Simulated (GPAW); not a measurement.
# 1T-SiS2 monolayer in an electric field

Aim: the dipole that a field along the normal induces in 1T-SiS2 monolayer.

Method: GPAW, PAW setups; layer in a repeated cell with vacuum, relaxation of atoms and in-plane cell, in the first sound run; inputs show where later runs differ, in GPAW 26.7.0.

## 1. Starting point

The cell holds 3 atoms: 2 S and 1 Si. Cell: a = 3.300 Å, b = 3.300 Å, c = 17.789 Å, α = 90.0°, β = 90.0°, γ = 120.0°. Vacuum lies along c.

## 2. Relaxing the atoms

The atoms are relaxed first, since the surface dipole, and with it the work function, follows the positions of the outer layers.

The input, run.py:

```python
import json
import numpy as np
from ase import Atoms
from ase.filters import FrechetCellFilter
from ase.optimize import BFGS
from gpaw import GPAW, PW

slab = Atoms(
    ['S', 'Si', 'S'],
    positions=[
        [1.65000, 0.95263, 8.00000],
        [0.00000, 0.00000, 8.89443],
        [-0.00000, 1.90526, 9.78885]],
    cell=[[3.3, 0.0, 0.0], [-1.65, 2.85788, 0.0], [0.0, 0.0, 17.7889]],
    pbc=[True, True, True])

slab.calc = GPAW(mode=PW(600), xc='PBE', kpts={'size': (12, 12, 1), 'gamma': True},
                 occupations={'name': 'fermi-dirac', 'width': 0.05}, nbands='200%',
                 convergence={'density': 1e-05}, maxiter=200,
                 symmetry={'tolerance': 1e-3}, txt='slab.txt')
result = {}
# The in-plane cell is free; stress needs a cell that repeats along all three vectors
path = []
opt = BFGS(FrechetCellFilter(slab, mask=[1, 1, 0, 0, 0, 1]), maxstep=0.2)
opt.attach(lambda: path.append((slab.get_potential_energy(), slab.positions.tolist(), slab.get_forces().tolist())))
result['relaxed'] = bool(opt.run(fmax=0.02, steps=45))
result['path'] = path
result['cell'] = slab.cell.tolist()
print('in-plane lattice', slab.cell.cellpar().round(4)[[0, 1, 5]])
energy = slab.get_potential_energy()
fermi = slab.calc.get_fermi_level()
v = slab.calc.get_electrostatic_potential().mean((0, 1)) - fermi
n = slab.calc.get_pseudo_density().mean((0, 1))
L = slab.cell[2, 2]
z = np.arange(len(v)) * L / len(v)
low, high = slab.positions[:, 2].min(), slab.positions[:, 2].max()
below, above = np.interp([low - 5.8, high + 5.8], z, v)
slopes = [np.interp(x, z, np.gradient(v, z)) for x in (low - 5.8, high + 5.8)]
eps = np.array([[slab.calc.get_eigenvalues(k, s) for k in range(len(slab.calc.get_ibz_k_points()))]
                for s in range(slab.calc.get_number_of_spins())]) - fermi
top, bottom = eps[eps < 0].max(), eps[eps > 0].min()
dipole = slab.get_dipole_moment()[2]
print(f'energy {energy:.4f} eV, Fermi level {fermi:.4f} eV, dipole {dipole:.5f} e A')
print(f'potential 5.8 A off the faces, from the Fermi level: lower {below:.4f} eV, upper {above:.4f} eV')
print(f'slope of the potential there: lower {slopes[0]:.5f}, upper {slopes[1]:.5f} eV/A')
print(f'nearest levels on the mesh: {top:.4f} and {bottom:.4f} eV')
print('magnetic moment', round(slab.get_magnetic_moment(), 3))
result.update(energy=energy, fermi=fermi, dipole=dipole, below=below, above=above, slopes=slopes, edges=[top, bottom],
              z=z.tolist(), v=v.tolist(), n=n.tolist(), positions=slab.positions.tolist(),
              forces=slab.get_forces(apply_constraint=False).tolist(), moments=slab.get_magnetic_moments().tolist())
json.dump(result, open('result.json', 'w'))
```

Started as:

```bash
OMP_NUM_THREADS=1 OPENBLAS_NUM_THREADS=1 python run.py
```

Output:

```text
Step          Energy          fmax
BFGS:    0      -12.247285        6.551306
BFGS:    1      -13.723337        4.416572
BFGS:    2      -14.832981        1.625741
BFGS:    3      -14.980095        0.984763
BFGS:    4      -15.043863        1.112632
BFGS:    5      -15.115371        0.991522
BFGS:    6      -15.184301        0.565638
BFGS:    7      -15.221482        0.249797
BFGS:    8      -15.225585        0.013315
in-plane lattice [  3.3025   3.3025 120.    ]
energy -15.2256 eV, Fermi level -1.9505 eV, dipole -0.00042 e A
potential 5.8 A off the faces, from the Fermi level: lower 5.7553 eV, upper 5.7569 eV
slope of the potential there: lower -0.00044, upper -0.00044 eV/A
nearest levels on the mesh: -0.7228 and 0.6721 eV
magnetic moment 0.0
```

Run time: 4.3 min. Hardware: 1 thread of Arm Neoverse V1, shared host; peak memory 0.29 GiB.

This step gave:

```
dipole along the normal                    : -4.16e-4 e·Å
levels nearest the Fermi level on the mesh : -0.7228, 0.6721 eV from the Fermi level
```

The electrostatic potential energy of an electron (without an applied field's), less the Fermi level, planar mean by z:

```
z (Å)  electrostatic potential energy of an electron (without an applied field's), less the Fermi level, planar mean (eV)
  0.0                                                                                                                5.76
  0.5                                                                                                                5.76
  1.0                                                                                                                5.76
  1.5                                                                                                                5.76
  2.0                                                                                                                5.76
  2.5                                                                                                                5.75
  3.0                                                                                                                5.75
  3.5                                                                                                                5.75
  4.0                                                                                                                5.75
  4.5                                                                                                                5.75
  5.0                                                                                                                5.74
  5.5                                                                                                                5.68
  6.0                                                                                                                5.40
  6.5                                                                                                                4.04
  7.0                                                                                                               -2.10
  7.5                                                                                                               -16.7
  8.0                                                                                                               -8.95
  8.5                                                                                                               -9.08
  9.0                                                                                                               -13.2
  9.5                                                                                                               -6.88
 10.0                                                                                                               -14.1
 10.5                                                                                                               -10.7
 11.0                                                                                                                1.57
 11.5                                                                                                                4.88
 12.0                                                                                                                5.58
 12.5                                                                                                                5.72
 13.0                                                                                                                5.75
 13.5                                                                                                                5.76
 14.0                                                                                                                5.76
 14.5                                                                                                                5.76
 15.0                                                                                                                5.76
 15.5                                                                                                                5.76
 16.0                                                                                                                5.76
 16.5                                                                                                                5.76
 17.0                                                                                                                5.76
 17.5                                                                                                                5.76
```

Pseudo valence density, planar mean against z:

| z (Å) | pseudo valence density, planar mean (e/Å³) |
| --- | --- |
| 4.0 | 3.9e-5 |
| 4.5 | 1.8e-4 |
| 5.0 | 8.6e-4 |
| 5.5 | 0.00411 |
| 6.0 | 0.0201 |
| 6.5 | 0.0939 |
| 7.0 | 0.304 |
| 7.5 | 0.377 |
| 8.0 | 0.487 |
| 8.5 | 0.336 |
| 9.0 | 0.244 |
| 9.5 | 0.415 |
| 10.0 | 0.464 |
| 10.5 | 0.390 |
| 11.0 | 0.200 |
| 11.5 | 0.0490 |
| 12.0 | 0.0101 |
| 12.5 | 0.00210 |
| 13.0 | 4.4e-4 |
| 13.5 | 9.5e-5 |
| 14.0 | 2.0e-5 |

The relaxation lowered the energy of the cell by 2.98 eV (energies extrapolated to zero smearing; the optimiser's log prints free energies). The largest force left on a free atom is 0.0041 eV/Å.

## 3. The slab's potential

With the geometry fixed, the planar mean of the potential gives the vacuum level on each side.

This step: GPAW, PAW setups; slab in vacuum (GPAW 26.7.0).

The cell differs from the one that the last finished run ended in (c 17.789 → 18.654 Å).

Changes to run.py since step 2:

```diff
@@ -3,4 +3,2 @@
 from ase import Atoms
-from ase.filters import FrechetCellFilter
-from ase.optimize import BFGS
 from gpaw import GPAW, PW
@@ -10,21 +8,14 @@
     positions=[
-        [1.65000, 0.95263, 8.00000],
-        [0.00000, 0.00000, 8.89443],
-        [-0.00000, 1.90526, 9.78885]],
-    cell=[[3.3, 0.0, 0.0], [-1.65, 2.85788, 0.0], [0.0, 0.0, 17.7889]],
-    pbc=[True, True, True])
+        [1.65126, 0.95336, 8.00000],
+        [-0.00000, -0.00000, 9.32675],
+        [-0.00000, 1.90672, 10.65349]],
+    cell=[[3.30252, -0.0, 0.0], [-1.65126, 2.86006, 0.0], [0.0, 0.0, 18.6535]],
+    pbc=[True, True, False])
 
-slab.calc = GPAW(mode=PW(600), xc='PBE', kpts={'size': (12, 12, 1), 'gamma': True},
+slab.calc = GPAW(mode=PW(400), xc='PBE', kpts={'size': (12, 12, 1), 'gamma': True},
                  occupations={'name': 'fermi-dirac', 'width': 0.05}, nbands='200%',
                  convergence={'density': 1e-05}, maxiter=200,
+                 poissonsolver={'dipolelayer': 'xy'},
                  symmetry={'tolerance': 1e-3}, txt='slab.txt')
 result = {}
-# The in-plane cell is free; stress needs a cell that repeats along all three vectors
-path = []
-opt = BFGS(FrechetCellFilter(slab, mask=[1, 1, 0, 0, 0, 1]), maxstep=0.2)
-opt.attach(lambda: path.append((slab.get_potential_energy(), slab.positions.tolist(), slab.get_forces().tolist())))
-result['relaxed'] = bool(opt.run(fmax=0.02, steps=45))
-result['path'] = path
-result['cell'] = slab.cell.tolist()
-print('in-plane lattice', slab.cell.cellpar().round(4)[[0, 1, 5]])
 energy = slab.get_potential_energy()
```

Output:

```text
energy -15.2027 eV, Fermi level -2.1278 eV, dipole -0.00007 e A
potential 5.8 A off the faces, from the Fermi level: lower 5.7568 eV, upper 5.7580 eV
slope of the potential there: lower -0.00000, upper 0.00000 eV/A
nearest levels on the mesh: -0.7233 and 0.6727 eV
magnetic moment 0.0
```

It took 16 s on 1 thread; peak memory 0.18 GiB.

Numbers from this step:

```yaml
dipole_along_the_normal: -7.34e-5 e·Å
levels_nearest_the_fermi_level_on_the_mesh: -0.7233, 0.6727 eV from the Fermi level
upper_work_function: 5.758 eV
lower_work_function: 5.757 eV
upper_ionisation_energy: 6.481 eV
```

Electrostatic potential energy of an electron (without an applied field's), less the Fermi level, planar mean against z:

```csv
z (Å),"electrostatic potential energy of an electron (without an applied field's), less the Fermi level, planar mean (eV)"
0.0,5.76
0.5,5.76
1.0,5.76
1.5,5.76
2.0,5.76
2.5,5.76
3.0,5.76
3.5,5.76
4.0,5.76
4.5,5.76
5.0,5.75
5.5,5.74
6.0,5.67
6.5,5.32
7.0,3.62
7.5,-3.76
8.0,-17.4
8.5,-7.81
9.0,-10.2
9.5,-12.5
10.0,-6.83
10.5,-15.7
11.0,-8.38
11.5,2.36
12.0,5.04
12.5,5.61
13.0,5.73
13.5,5.75
14.0,5.76
14.5,5.76
15.0,5.76
15.5,5.76
16.0,5.76
16.5,5.76
17.0,5.76
17.5,5.76
18.0,5.76
18.5,5.76
```

Table of pseudo valence density, planar mean by z:

z (Å), pseudo valence density, planar mean (e/Å³) and a bar from the least value:
```
     0.00      0.000 
     0.41      0.000 
     1.04      0.000 
     1.45      0.000 
     2.07      0.000 
     2.49      0.000 
     2.90      0.000 
     3.52      0.000 
     3.94      0.000 
     4.56      0.000 
     4.97      0.000 
     5.39      0.001 
     6.01      0.005 
     6.43      0.019 #
     7.05      0.127 ########
     7.46      0.320 ####################
     7.88      0.373 #######################
     8.50      0.481 ##############################
     8.91      0.343 #####################
     9.53      0.267 #################
     9.95      0.422 ##########################
    10.57      0.404 #########################
    10.98      0.388 ########################
    11.40      0.216 #############
    12.02      0.037 ##
    12.44      0.010 #
    13.06      0.001 
    13.47      0.000 
    13.89      0.000 
    14.51      0.000 
    14.92      0.000 
    15.54      0.000 
    15.96      0.000 
    16.37      0.000 
    17.00      0.000 
    17.41      0.000 
    18.03      0.000 
    18.45      0.000
```

The layer is gapped, so the Fermi level lies somewhere inside the gap, set by smearing and numerics, and these work functions are no property of the material; the band edges below the vacuum level are. The potential is flat to 4.5e-6 eV/Å where it is read, so the vacuum is wide enough.

## 4. Field on

A uniform field along the normal polarises the slab; the atoms stay fixed, so this is the electronic response alone.

Changes to run.py since step 3:

```diff
@@ -4,2 +4,3 @@
 from gpaw import GPAW, PW
+from gpaw.external import ConstantElectricField
 
@@ -18,2 +19,3 @@
                  poissonsolver={'dipolelayer': 'xy'},
+                 external=ConstantElectricField(-0.2, [0, 0, 1]),
                  symmetry={'tolerance': 1e-3}, txt='slab.txt')
```

Output:

```text
energy -15.2075 eV, Fermi level -2.1293 eV, dipole -0.04785 e A
potential 5.8 A off the faces, from the Fermi level: lower 5.3011 eV, upper 6.2181 eV
slope of the potential there: lower -0.00004, upper -0.00003 eV/A
nearest levels on the mesh: -0.7232 and 0.6725 eV
magnetic moment 0.0
```

Elapsed: 54 s, on 1 thread; peak memory 0.27 GiB.

Numbers from this step:

| Property | Result |
| --- | --- |
| dipole along the normal | -0.04785 e·Å |
| levels nearest the Fermi level on the mesh | -0.7232, 0.6725 eV from the Fermi level |
| potential below the slab, the applied field's own ramp left out | 5.301 eV from the Fermi level |
| potential above the slab, the applied field's own ramp left out | 6.218 eV from the Fermi level |

The electrostatic potential energy of an electron (without an applied field's), less the Fermi level, planar mean by z:

z (Å), electrostatic potential energy of an electron (without an applied field's), less the Fermi level, planar mean (eV) and a bar from the least value:
```
        0        5.8 #############################
        1        5.3 #############################
        2        5.3 #############################
        3        5.3 #############################
        4        5.3 #############################
        5        5.3 #############################
        6        5.2 #############################
        7        3.2 ##########################
        8      -17.6 
        9      -10.2 #########
       10       -6.7 ##############
       11       -8.1 ############
       12        5.5 #############################
       13        6.2 ##############################
       14        6.2 ##############################
       15        6.2 ##############################
       16        6.2 ##############################
       17        6.2 ##############################
       18        6.2 ##############################
```

Force by atom:

```csv
atom,x (eV/Å),y (eV/Å),z (eV/Å),size
S1,0.0000,0.0000,0.0340,0.0340
Si2,0.0000,0.0001,-0.0603,0.0603
S3,0.0000,-0.0001,0.0258,0.0258
```

The dipole is now -0.0478 e Å, against -7.3e-5 in the run without a field.

## 5. In a field

Changes to run.py since step 4:

```diff
@@ -19,3 +19,3 @@
                  poissonsolver={'dipolelayer': 'xy'},
-                 external=ConstantElectricField(-0.2, [0, 0, 1]),
+                 external=ConstantElectricField(-0.1, [0, 0, 1]),
                  symmetry={'tolerance': 1e-3}, txt='slab.txt')
```

Output:

```text
energy -15.2039 eV, Fermi level -2.1282 eV, dipole -0.02392 e A
potential 5.8 A off the faces, from the Fermi level: lower 5.5287 eV, upper 5.9872 eV
slope of the potential there: lower -0.00002, upper -0.00002 eV/A
nearest levels on the mesh: -0.7233 and 0.6726 eV
magnetic moment 0.0
```

Run time: 54 s. Hardware: 1 thread; peak memory 0.27 GiB.

This step gave:

```
dipole along the normal                                         : -0.02392 e·Å
levels nearest the Fermi level on the mesh                      : -0.7233, 0.6726 eV from the Fermi level
potential below the slab, the applied field's own ramp left out : 5.529 eV from the Fermi level
potential above the slab, the applied field's own ramp left out : 5.987 eV from the Fermi level
```

The electrostatic potential energy of an electron (without an applied field's), less the Fermi level, planar mean by z:

| z (Å) | electrostatic potential energy of an electron (without an applied field's), less the Fermi level, planar mean (eV) |
| --- | --- |
| 0 | 5.76 |
| 1 | 5.53 |
| 2 | 5.53 |
| 3 | 5.53 |
| 4 | 5.53 |
| 5 | 5.52 |
| 6 | 5.44 |
| 7 | 3.42 |
| 8 | -17.5 |
| 9 | -10.2 |
| 10 | -6.77 |
| 11 | -8.22 |
| 12 | 5.26 |
| 13 | 5.95 |
| 14 | 5.99 |
| 15 | 5.99 |
| 16 | 5.99 |
| 17 | 5.99 |
| 18 | 5.99 |

The dipole is now -0.0239 e Å, against -7.3e-5 in the run without a field.

## 6. Field on

Changes to run.py since step 5:

```diff
@@ -19,3 +19,3 @@
                  poissonsolver={'dipolelayer': 'xy'},
-                 external=ConstantElectricField(-0.1, [0, 0, 1]),
+                 external=ConstantElectricField(-0.05, [0, 0, 1]),
                  symmetry={'tolerance': 1e-3}, txt='slab.txt')
```

Output:

```text
energy -15.2030 eV, Fermi level -2.1279 eV, dipole -0.01196 e A
potential 5.8 A off the faces, from the Fermi level: lower 5.6430 eV, upper 5.8721 eV
slope of the potential there: lower -0.00001, upper -0.00001 eV/A
nearest levels on the mesh: -0.7233 and 0.6727 eV
magnetic moment 0.0
```

Wall time 54 s (1 thread); peak memory 0.27 GiB.

[end of part 1 of 2]

[Logs are printed without paths, hosts, clocks, repeated set-up lines and the standing remarks that a program may print on its own settings, such as how far it seeks lower states.]

[Hosts, paths, dates, database ids (printed as entryN), source tags and the programs' standing remarks are cut or masked in the printed files.]
